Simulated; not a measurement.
Computed results, one entry a study.

## 1T-SbTeI bilayer (like faces together) in a perpendicular field

The cell holds 6 atoms: 2 I, 2 Sb and 2 Te. Its edges and angles: a = 4.235 Å, b = 4.235 Å, c = 28.447 Å, α = 90.0°, β = 90.0°, γ = 120.0°. Regions: layer 1: 1T-SbTeI, 3 atoms (1 I, 1 Sb and 1 Te); layer 2: 1T-SbTeI, 3 atoms (1 I, 1 Sb and 1 Te). Vacuum lies along c.

```xyz
6
Lattice="4.2346 0.0000 0.0000 -2.1173 3.6673 0.0000 0.0000 0.0000 28.4468" Properties=species:S:1:pos:R:3
I     2.1173    1.2224    9.0000
Sb    0.0000    0.0000   11.0456
Te    0.0000    2.4448   12.7508
I     0.0000    0.0000   19.4468
Sb    0.0000    2.4448   17.4012
Te    2.1173    1.2224   15.6937
```

* method: plane-wave DFT, PBE-D4, built-in PAW (and 10 further levels or steps)
* program: unnamed code
* settings of one run: cutoff 420 eV, 12×12×1 k-mesh, smearing width 0.02585 eV, 2 layers, stack 1T-SbTeI bilayer (like faces together), PAW set soft 2
* cost: 18 runs, 15 min in all on 4 threads of Arm Neoverse V1, shared host (the runs of this entry)
* notes: The program’s warnings: xc potential rough in thin density. Across the functionals the thickness runs from 12.09 to 12.26 Å; those runs use a coarser k-mesh, so they are to be compared with each other. Semilocal functionals give gaps that are too small, and excitons are not included. Spin-orbit coupling is left out, which matters for the bands of elements this heavy.
* gap without field: 0.867 eV
* ionisation energy, upper face: 5.13 eV
* electron affinity, upper face: 4.26 eV
* step between the vacuum levels: -0.0566 eV
* equivalent conductor thickness, atoms held: 12.2 Å
* equivalent conductor thickness, atoms relaxed: 12.4 Å
* equivalent conductor thickness, LDA: 12.3 Å
* equivalent conductor thickness, PBE: 12.2 Å
* equivalent conductor thickness, r2SCAN: 12.1 Å
* equivalent conductor thickness, HSE06: 12.1 Å

The induced dipole equals that of a perfect conductor 12.24 Å thick, while the outer atoms lie 10.45 Å apart; an out-of-plane ε follows only once a thickness t is chosen, by 1 − 1/ε = 12.24 Å / t. The two faces differ: the vacuum level above lies 0.06 eV lower than the one below.

[Logs are printed without paths, hosts, clocks, repeated set-up lines and the standing remarks that a program may print on its own settings, such as how far it seeks lower states.]

[Hosts, paths, dates, database ids (printed as entryN), source tags and the programs' standing remarks are cut or masked in the printed files.]

[Maps of the electrostatic potential energy from the program leave out the sawtooth potential of an applied field or a dipole correction, so their vacuum need not be flat; planar profiles and work functions include it.]
